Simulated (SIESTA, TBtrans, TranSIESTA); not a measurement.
# Transport through Cr chain with one bond drawn out by 1.4 Å

Wanted: T(E) and the current-voltage curve of Cr chain with one bond drawn out by 1.4 Å. The current runs along the third cell vector; the first and last atoms are layers of the leads.

Calculated with SIESTA 5.4.2, TranSIESTA 5.4.2 and TBtrans 5.4.2; PBEsol, numerical atomic orbitals (DZP), PseudoDojo norm-conserving files converted to PSML; Green functions with half-infinite leads, in the first sound run; inputs show where later runs differ.

## Step 1: The structure

The cell holds 12 atoms: 12 Cr. Its edges and angles: a = 9.000 Å, b = 9.000 Å, c = 30.200 Å, α = 90.0°, β = 90.0°, γ = 90.0°. Regions: left electrode layer, 4 atoms (4 Cr); scattering region, 4 atoms (4 Cr); right electrode layer, 4 atoms (4 Cr). Vacuum lies along a and b. The structure's axis is c.

Structure file:

```xyz
12
Lattice="9.0000 0.0000 0.0000 0.0000 9.0000 0.0000 0.0000 0.0000 30.2000" Properties=species:S:1:pos:R:3
Cr    4.5000    4.5000    1.2000
Cr    4.5000    4.5000    3.6000
Cr    4.5000    4.5000    6.0000
Cr    4.5000    4.5000    8.4000
Cr    4.5000    4.5000   10.8000
Cr    4.5000    4.5000   13.2000
Cr    4.5000    4.5000   17.0000
Cr    4.5000    4.5000   19.4000
Cr    4.5000    4.5000   21.8000
Cr    4.5000    4.5000   24.2000
Cr    4.5000    4.5000   26.6000
Cr    4.5000    4.5000   29.0000
```

## Step 2: The electrode

The half-infinite leads enter through self-energies, which come from the Hamiltonian of one bulk principal layer. This run also gives the lead's Fermi level, to which the junction is matched.

ELEC.fdf reads:

```
SystemLabel ELEC
NumberOfAtoms 4
NumberOfSpecies 1
%block ChemicalSpeciesLabel
  1 24 Cr
%endblock ChemicalSpeciesLabel
LatticeConstant 1.0 Ang
%block LatticeVectors
  9.000000 0.000000 0.000000
  0.000000 9.000000 0.000000
  0.000000 0.000000 9.600000
%endblock LatticeVectors
AtomicCoordinatesFormat Ang
%block AtomicCoordinatesAndAtomicSpecies
  4.500000 4.500000 1.200000 1
  4.500000 4.500000 3.600000 1
  4.500000 4.500000 6.000000 1
  4.500000 4.500000 8.400000 1
%endblock AtomicCoordinatesAndAtomicSpecies
%block DM.InitSpin
  1 4.00
  2 4.00
  3 4.00
  4 4.00
%endblock DM.InitSpin
XC.Functional GGA
XC.Authors PBEsol
PAO.BasisSize DZP
PAO.EnergyShift 0.01 Ry
PAO.SplitNorm 0.15
Mesh.Cutoff 300 Ry
ElectronicTemperature 300 K
Spin polarized
MaxSCFIterations 200
SCF.MustConverge true
SCF.DM.Tolerance 0.0001
SCF.H.Tolerance 0.001 eV
SCF.Mixer.Method Pulay
SCF.Mixer.Weight 0.05
SCF.Mixer.History 10
WriteMullikenPop 1
%block kgrid.MonkhorstPack
  1 0 0 0.0
  0 1 0 0.0
  0 0 32 0.0
%endblock kgrid.MonkhorstPack
Diag.ParallelOverK true
TS.HS.Save true
TS.DE.Save true
```

Started as:

```
> OMP_NUM_THREADS=1 mpirun -n 4 siesta ELEC.fdf > main.lead.out
```

The log of the run:

```text
[set-up: chosen lines alone; mixer, timer, moment and ruler lines and repeats of a warning are left out throughout]
                           *  WELCOME TO SIESTA  *
reinit: Reading from file ELEC.fdf
reinit: System Label: ELEC
Semicore shell(s) with  8 electrons included in the valence for Cr
%block PAO.Basis                 # Define Basis set
# WARNING: This information might be incomplete!
Cr                    5                    # Species label, number of l-shells
 n=3   0   1                         # n, l, Nzeta
   2.609
   1.000
 n=4   0   2                         # n, l, Nzeta
   7.460      5.540
   1.000      1.000
 n=3   1   1                         # n, l, Nzeta
   2.925
   1.000
 n=4   1   1                         # n, l, Nzeta
   7.460
   1.000
 n=3   2   2                         # n, l, Nzeta
   5.191      3.360
   1.000      1.000
%endblock PAO.Basis
siesta: System type = chain
initatomlists: Number of atoms, orbitals, and projectors:      4    76    72
redata: Spin configuration                          = collinear
redata: Mesh Cutoff                                 =   300.0000 Ry
redata: Max. number of SCF Iter                     =      200
Total number of electrons:    56.000000
siesta: k-grid: Number of k-points = 17
Attempting to read DM from file... Failed...
InitMesh: MESH = 96 x 96 x 108 = 995328
InitMesh: Mesh cutoff (required, used) =   300.000   314.456 Ry
[...]
iscf     Eharris(eV)        E_KS(eV)     FreeEng(eV)     dDmax    Ef(eV) dHmax(eV)
   scf:    1    -9428.622716    -9582.643101    -9582.684678  0.713371  0.189349 32.134833
   scf:    2    -9652.931077    -9620.514578    -9620.545697  0.240466 -0.773511 22.161703
   scf:    3    -9668.624123    -9654.771539    -9654.781821  0.330107 -2.854374  3.263646
   scf:    4    -9655.844998    -9655.549413    -9655.557234  0.073724 -3.241585  0.934621
   scf:    5    -9653.470687    -9654.862131    -9654.871550  0.104115 -3.657564  3.976643
   scf:    6    -9655.990505    -9655.595511    -9655.602610  0.060748 -3.134066  0.906592
   scf:    7    -9655.635008    -9655.636677    -9655.643469  0.019762 -2.991618  0.209615
   scf:    8    -9655.639335    -9655.638806    -9655.645690  0.008446 -3.091173  0.064428
   scf:    9    -9655.639061    -9655.638943    -9655.645808  0.001081 -3.083840  0.029232
   scf:   10    -9655.638901    -9655.638993    -9655.645820  0.002130 -3.074539  0.031657
   scf:   11    -9655.639054    -9655.639058    -9655.645884  0.000967 -3.081044  0.007705
   scf:   12    -9655.639070    -9655.639066    -9655.645887  0.000337 -3.079457  0.002500
   scf:   13    -9655.639062    -9655.639064    -9655.645887  0.000161 -3.080433  0.002039
mix: Pulay -- inversion failed, > SVD [rank/size] 6 / 9
   scf:   14    -9655.639063    -9655.639064    -9655.645887  0.000062 -3.080131  0.000194
SCF Convergence by DM+H criterion
max |DM_out - DM_in|         :     0.0000617804
max |H_out - H_in|      (eV) :     0.0001940733
SCF cycle converged after 14 iterations
[...]
siesta: E_KS(eV) =            -9655.6391
[...]
Max    0.000000    constrained
[...]
siesta: Final energy (eV):
siesta:  Band Struct. =   -1772.108701
siesta:       Kinetic =    4302.697166
siesta:       Hartree =    7503.197459
siesta:         Edftu =       0.000000
siesta:       Eso     =       0.000000
siesta:    Ext. field =       0.000000
siesta:         Exch. =   -1347.452136
siesta:         Corr. =     -83.883927
siesta:     Bulk bias =       0.000000
siesta:   Exch.-corr. =   -1431.336063
siesta:  Ion-electron =  -19613.901276
siesta:       Ion-ion =    -416.296350
siesta:       Ekinion =       0.000000
siesta: D3 dispersion =       0.000000
siesta:         Total =   -9655.639064
siesta:         Fermi =      -3.080131
[...]
WARNING: BASIS_ENTHALPY and BASIS_HARRIS_ENTHALPY files are deprecated. They will be removed in future releases.
[...]
Mulliken Atomic Populations:
Atom #   charge [q] valence [e]      Sz [e]  Species
     1     0.000000   14.000000    5.048516  Cr
     2     0.000000   14.000000    5.048516  Cr
     3    -0.000000   14.000000    5.048516  Cr
     4    -0.000000   14.000000    5.048516  Cr
-------------------------------------------
 Total     0.000000               20.194063
[...]
Job completed
Job completed
```

Run time: 6.8 s. Hardware: 4 MPI ranks of Intel Xeon Platinum 8375C at 2.90GHz (Ice Lake), shared host; peak memory 0.83 GiB.

This step gave:

```yaml
free_energy: -9655.6459 eV
fermi_energy: -3.080 eV
orbitals: 76
largest_coupling_past_the_next_principal_layer: 0 eV
```

SIESTA lists orbital radii in bohr. The longest on the lead's atoms, 7.46 bohr, is 3.95 Å, so two such orbitals overlap up to 7.90 Å; the nearest atoms of layers two apart are 12.00 Å apart. The projectors of the pseudopotentials let the Hamiltonian reach a little farther than the overlap.

A principal layer may touch only the next one. The stored Hamiltonian has no element past the next layer.

## Step 3: The junction at zero bias

This step: PBEsol, numerical atomic orbitals (DZP), PseudoDojo norm-conserving files converted to PSML; open system by non-equilibrium Green functions (TranSIESTA 5.4.2).

The scattering region is made self-consistent with the leads attached; the density comes from a contour in the complex plane, and the charge is free to flow in or out.

DEV.fdf reads:

```
SystemLabel DEV
NumberOfAtoms 12
NumberOfSpecies 1
%block ChemicalSpeciesLabel
  1 24 Cr
%endblock ChemicalSpeciesLabel
LatticeConstant 1.0 Ang
%block LatticeVectors
  9.000000 0.000000 0.000000
  0.000000 9.000000 0.000000
  0.000000 0.000000 30.200000
%endblock LatticeVectors
AtomicCoordinatesFormat Ang
%block AtomicCoordinatesAndAtomicSpecies
  4.500000 4.500000 1.200000 1
  4.500000 4.500000 3.600000 1
  4.500000 4.500000 6.000000 1
  4.500000 4.500000 8.400000 1
  4.500000 4.500000 10.800000 1
  4.500000 4.500000 13.200000 1
  4.500000 4.500000 17.000000 1
  4.500000 4.500000 19.400000 1
  4.500000 4.500000 21.800000 1
  4.500000 4.500000 24.200000 1
  4.500000 4.500000 26.600000 1
  4.500000 4.500000 29.000000 1
%endblock AtomicCoordinatesAndAtomicSpecies
%block DM.InitSpin
  1 4.00
  2 4.00
  3 4.00
  4 4.00
  5 4.00
  6 4.00
  7 4.00
  8 4.00
  9 4.00
  10 4.00
  11 4.00
  12 4.00
%endblock DM.InitSpin
XC.Functional GGA
XC.Authors PBEsol
PAO.BasisSize DZP
PAO.EnergyShift 0.01 Ry
PAO.SplitNorm 0.15
Mesh.Cutoff 300 Ry
ElectronicTemperature 300 K
Spin polarized
MaxSCFIterations 200
SCF.MustConverge true
SCF.DM.Tolerance 0.002
SCF.H.Tolerance 0.03 eV
TS.SCF.DM.Tolerance 0.0001
TS.SCF.H.Tolerance 2.205e-04 Ry
SCF.Mixer.Method Pulay
SCF.Mixer.Weight 0.05
SCF.Mixer.History 10
WriteMullikenPop 1
%block kgrid.MonkhorstPack
  1 0 0 0.0
  0 1 0 0.0
  0 0 5 0.0
%endblock kgrid.MonkhorstPack
%block TS.Elecs
  Left
  Right
%endblock TS.Elecs
%block TS.Elec.Left
  HS ELEC.TSHS
  DM-init bulk
  chemical-potential Left
  semi-inf-direction -A3
  electrode-position 1
  bulk true
  Eta 0.0001 eV
  Out-of-core true
  tbt.Out-of-core false
%endblock TS.Elec.Left
%block TS.Elec.Right
  HS ELEC.TSHS
  DM-init bulk
  chemical-potential Right
  semi-inf-direction +A3
  electrode-position end -1
  bulk true
  Eta 0.0001 eV
  Out-of-core true
  tbt.Out-of-core false
%endblock TS.Elec.Right
%block TS.ChemPots
  Left
  Right
%endblock TS.ChemPots
%block TS.ChemPot.Left
  mu V/2
  contour.eq
    begin
      C-Left
      T-Left
    end
%endblock TS.ChemPot.Left
%block TS.Contour.C-Left
  part circle
  from -90.0 eV + V/2 to -10 kT + V/2
  points 40
  method g-legendre
%endblock TS.Contour.C-Left
%block TS.Contour.T-Left
  part tail
  from prev to inf
  points 10
  method g-fermi
%endblock TS.Contour.T-Left
%block TS.ChemPot.Right
  mu -V/2
  contour.eq
    begin
      C-Right
      T-Right
    end
%endblock TS.ChemPot.Right
%block TS.Contour.C-Right
  part circle
  from -90.0 eV - V/2 to -10 kT - V/2
  points 40
  method g-legendre
%endblock TS.Contour.C-Right
%block TS.Contour.T-Right
  part tail
  from prev to inf
  points 10
  method g-fermi
%endblock TS.Contour.T-Right
TS.Elecs.Neglect.Principal true
TS.Contours.Eq.Pole 2.5 eV
%block TS.Contours.nEq
  neq
%endblock TS.Contours.nEq
%block TS.Contour.nEq.neq
  part line
  from -|V|/2 - 5 kT to |V|/2 + 5 kT
  delta 0.02 eV
  method mid-rule
%endblock TS.Contour.nEq.neq
SaveElectrostaticPotential true
DM.UseSaveDM true
SolutionMethod transiesta
TS.Voltage 0 eV
TS.SCF.dQ.Converge false
TS.Contours.nEq.Eta 0.005 eV
```

Started as:

```
> OMP_NUM_THREADS=1 mpirun -n 4 siesta DEV.fdf > main.scf0.out
```

The log of the run:

```text
[set-up: chosen lines alone; mixer, timer, moment and ruler lines and repeats of a warning are left out throughout]
                           *  WELCOME TO SIESTA  *
reinit: Reading from file DEV.fdf
reinit: System Label: DEV
Semicore shell(s) with  8 electrons included in the valence for Cr
# WARNING: This information might be incomplete!
siesta: System type = chain
initatomlists: Number of atoms, orbitals, and projectors:     12   228   216
redata: Spin configuration                          = collinear
redata: Mesh Cutoff                                 =   300.0000 Ry
redata: Max. number of SCF Iter                     =      200
Total number of electrons:   168.000000
siesta: k-grid: Number of k-points = 3
ts: Voltage                                         =    0.0000 Volts
ts: Electronic temperature                          =  300.000000 K
ts: Solution method                                 =    BTD
ts:           >> Electrodes <<
ts: >> Left
ts:   Semi-infinite direction for electrode         = negative wrt. E3
ts:   Chemical shift                                =    0.000000 eV
ts:   Electronic temperature                        =  300.000000 K
ts:   Bulk H, S in electrode region                 =    T
ts: >> Right
ts:   Semi-infinite direction for electrode         = positive wrt. E3
ts:   Chemical shift                                =    0.000000 eV
ts:   Electronic temperature                        =  300.000000 K
ts:   Bulk H, S in electrode region                 =    T
ts:            >> Residual contour <<
ts:    Number of poles                              =   16
ts:          >> Equilibrium contour <<
 Left principal cell is perfect!
 Right principal cell is perfect!
Attempting to read DM, EDM from TSDE file... Failed...
Attempting to read DM from file... Failed...
transiesta: Initialization run using siesta
InitMesh: MESH = 96 x 96 x 320 = 2949120
InitMesh: Mesh cutoff (required, used) =   300.000   310.305 Ry
[...]
iscf     Eharris(eV)        E_KS(eV)     FreeEng(eV)     dDmax    Ef(eV) dHmax(eV)
   scf:    1   -28287.897799   -28747.121316   -28747.237124  0.876004  0.193341 36.147399
   scf:    2   -28937.245297   -28853.005540   -28853.113545  0.402402 -0.844408 26.527150
   scf:    3   -28068.805322   -28645.254813   -28645.286727  1.054741 -1.502290116.586079
   scf:    4   -29031.656629   -28958.782356   -28958.851627  0.750543 -2.712150 13.026543
   scf:    5   -28968.578167   -28964.717581   -28964.768071  0.066834 -3.073297  5.829946
   scf:    6   -28966.728173   -28966.006915   -28966.040611  0.032662 -3.266566  1.753678
   scf:    7   -28966.078420   -28966.211848   -28966.240744  0.029273 -3.342885  2.615557
   scf:    8   -28965.458725   -28965.927306   -28965.954924  0.044027 -3.308790  4.391056
   scf:    9   -28966.472654   -28966.400268   -28966.429389  0.025377 -3.215463  0.512574
   scf:   10   -28966.367757   -28966.395022   -28966.424391  0.008419 -3.179956  0.651202
   scf:   11   -28966.369960   -28966.397035   -28966.426266  0.010314 -3.128372  1.102100
   scf:   12   -28966.416906   -28966.422117   -28966.450267  0.011755 -3.179640  0.157737
   scf:   13   -28966.417409   -28966.421054   -28966.449730  0.001850 -3.176667  0.272069
   scf:   14   -28966.426000   -28966.424580   -28966.453380  0.003294 -3.190553  0.131464
   scf:   15   -28966.425490   -28966.425197   -28966.453999  0.001097 -3.190917  0.069864
   scf:   16   -28966.424246   -28966.425040   -28966.454029  0.002478 -3.194891  0.042990
   scf:   17   -28966.425462   -28966.425301   -28966.454343  0.001257 -3.201255  0.024874
SCF Convergence by DM+H criterion
max |DM_out - DM_in|         :     0.0012571901
max |H_out - H_in|      (eV) :     0.0248742187
SCF cycle converged after 17 iterations
[...]
*  WELCOME TO TRANSIESTA  *
[...]
transiesta: Initializing bulk DM in electrodes.
[...]
transiesta: Charge distribution, target =    168.00000
Total charge                  [Q]  :    114.34581     53.65243    167.99824
Device                        [D]  :     37.68721     17.60849
Left                          [E1] :    37.64906     17.64263
Left                 / device [C1] :     0.45626      0.24917
Right                         [E2] :    37.64906     17.64263
Right                / device [C2] :     0.45626      0.24917
Other                         [O]  :      0.44798      0.26034
Excess charge                [dQ]  : -1.75939E-03
ts-q:         D        E1        C1        E2        C2         dQ    Qup-Qdn
ts-q:    55.003    55.292     0.691    55.292     0.692 -0.323E+00  0.606E+02
[...]
iscf     Eharris(eV)        E_KS(eV)     FreeEng(eV)     dDmax    Ef(eV) dHmax(eV)
ts-scf:    1   -36036.305220   -36038.317165   -36038.317165  0.026919 -3.201255  2.320944
ts-q:    55.490    55.292     0.714    55.292     0.714  0.210E+00  0.609E+02
ts-scf:    2   -36044.254284   -36041.644762   -36041.644762  0.025327 -3.201255  1.825392
ts-q:    55.291    55.292     0.707    55.292     0.707 -0.301E-02  0.608E+02
ts-scf:    3   -36039.137847   -36040.445926   -36040.445926  0.010096 -3.201255  0.193700
[... further lines left out ...]
ts-q:    55.365    55.292     0.711    55.292     0.711  0.780E-01  0.608E+02
ts-scf:   11   -36040.642024   -36040.573504   -36040.573504  0.008708 -3.201255  0.758839
ts-q:    55.301    55.292     0.708    55.292     0.708  0.762E-02  0.608E+02
ts-scf:   12   -36040.013419   -36040.301657   -36040.301657  0.008353 -3.201255  0.170358
ts-q:    55.278    55.292     0.701    55.292     0.701 -0.291E-01  0.609E+02
ts-scf:   13   -36040.142716   -36040.225498   -36040.225498  0.013992 -3.201255  0.104889
ts-q:    55.277    55.292     0.701    55.292     0.701 -0.296E-01  0.609E+02
ts-scf:   14   -36040.259152   -36040.242366   -36040.242366  0.000341 -3.201255  0.121869
ts-q:    55.300    55.292     0.699    55.292     0.699 -0.109E-01  0.609E+02
ts-scf:   15   -36040.611692   -36040.426189   -36040.426189  0.004346 -3.201255  0.040558
ts-q:    55.296    55.292     0.698    55.292     0.698 -0.158E-01  0.609E+02
ts-scf:   16   -36040.380588   -36040.403729   -36040.403729  0.000807 -3.201255  0.005212
ts-q:    55.303    55.292     0.695    55.292     0.695 -0.157E-01  0.610E+02
ts-scf:   17   -36040.455761   -36040.429662   -36040.429662  0.004193 -3.201255  0.013463
ts-q:    55.302    55.292     0.695    55.292     0.695 -0.150E-01  0.610E+02
ts-scf:   18   -36040.453330   -36040.441458   -36040.441458  0.000187 -3.201255  0.007655
ts-q:    55.300    55.292     0.696    55.292     0.696 -0.162E-01  0.610E+02
ts-scf:   19   -36040.390510   -36040.416058   -36040.416058  0.001038 -3.201255  0.001632
ts-q:    55.300    55.292     0.696    55.292     0.696 -0.167E-01  0.610E+02
ts-scf:   20   -36040.411053   -36040.413585   -36040.413585  0.000426 -3.201255  0.003348
ts-q:    55.301    55.292     0.696    55.292     0.696 -0.160E-01  0.610E+02
ts-scf:   21   -36040.437505   -36040.425500   -36040.425500  0.000235 -3.201255  0.001381
ts-q:    55.301    55.292     0.696    55.292     0.696 -0.162E-01  0.610E+02
ts-scf:   22   -36040.419575   -36040.422552   -36040.422552  0.000067 -3.201255  0.000404
SCF Convergence by DM+H criterion
max |DM_out - DM_in|         :     0.0000668910
max |H_out - H_in|      (eV) :     0.0004040992
     Q(TS) - Q(dev)          :    -0.0162205598
SCF cycle converged after 22 iterations
[...]
siesta: E_KS(eV) =           -28966.7807
[...]
Max    2.445931    constrained
[...]
Max    2.445931    constrained
[...]
transiesta: Charge distribution, target =    168.00000
Total charge                  [Q]  :    114.47610     53.50768    167.98378
Device                        [D]  :     37.79058     17.51009
Left                          [E1] :    37.64906     17.64263
Left                 / device [C1] :     0.46972      0.22600
Right                         [E2] :    37.64906     17.64263
Right                / device [C2] :     0.46972      0.22600
Other                         [O]  :      0.44798      0.26034
Excess charge                [dQ]  : -1.62206E-02
[...]
siesta: Final energy (eV):
siesta:  Band Struct. =   -5322.010165
siesta:       Kinetic =   12916.393711
siesta:       Hartree =   22332.063526
siesta:         Edftu =       0.000000
siesta:       Eso     =       0.000000
siesta:    Ext. field =       0.000000
siesta:         Exch. =   -4042.937720
siesta:         Corr. =    -251.157449
siesta:     Bulk bias =       0.000000
siesta:   Exch.-corr. =   -4294.095169
siesta:  Ion-electron =  -58500.561109
siesta:       Ion-ion =   -1420.581670
siesta:       Ekinion =       0.000000
siesta: D3 dispersion =       0.000000
siesta:         Total =  -28966.780712
ts:         E-dN  =       0.000000
ts:     Band Stru =   -1768.794695
ts:       Kinetic =    4314.331676
ts:      Ion-elec =  -56972.140914
ts:         Total =  -36040.422552
siesta:         Fermi =      -3.201255
siesta: Atomic forces (eV/Ang):
siesta:      1    0.000000   -0.000000    0.011706
siesta:      2   -0.000000   -0.000000   -0.009101
siesta:      3   -0.000000   -0.000000   -0.211161
siesta:      4   -0.000000   -0.000000   -0.020022
siesta:      5    0.000000   -0.000000    0.111499
siesta:      6    0.000000    0.000000    2.445922
siesta:      7   -0.000000    0.000000   -2.445931
siesta:      8    0.000000    0.000000   -0.111537
siesta:      9    0.000000    0.000000    0.020060
siesta:     10   -0.000000   -0.000000    0.211176
siesta:     11   -0.000000    0.000000    0.009098
siesta:     12   -0.000000   -0.000000   -0.011708
siesta: ----------------------------------------
siesta:    Tot    0.000000   -0.000000    0.000000
[...]
WARNING: BASIS_ENTHALPY and BASIS_HARRIS_ENTHALPY files are deprecated. They will be removed in future releases.
[...]
Mulliken Atomic Populations:
Atom #   charge [q] valence [e]      Sz [e]  Species
     1     0.000000   14.000000    5.048516  Cr
     2     0.000002   13.999998    5.048515  Cr
     3     0.002938   13.997062    5.053759  Cr
     4     0.003359   13.996641    5.071314  Cr
     5    -0.086616   14.086616    5.177831  Cr
     6     0.088429   13.911571    5.084266  Cr
     7     0.088423   13.911577    5.084271  Cr
     8    -0.086614   14.086614    5.177838  Cr
     9     0.003361   13.996639    5.071316  Cr
    10     0.002938   13.997062    5.053759  Cr
    11     0.000002   13.999998    5.048515  Cr
    12    -0.000000   14.000000    5.048516  Cr
-------------------------------------------
 Total     0.016221               60.968415
[...]
dhscf: Vacuum level (max, mean) =    0.053100    0.017386 eV
[...]
Job completed
Job completed
```

The job ended after 45 s (4 MPI ranks; peak memory 1.2 GiB).

This step gave:

```
orbitals                         : 228
excess charge of the open region : -0.0162 e
```

(Continued in part 2 of 5.)

[Logs are printed without paths, hosts, clocks, repeated set-up lines and the standing remarks that a program may print on its own settings, such as how far it seeks lower states.]

[Hosts, paths, dates, database ids (printed as entryN), source tags and the programs' standing remarks are cut or masked in the printed files.]

[The hand estimate by Mott's formula is printed only where it lies within 25 % of the full integral.]
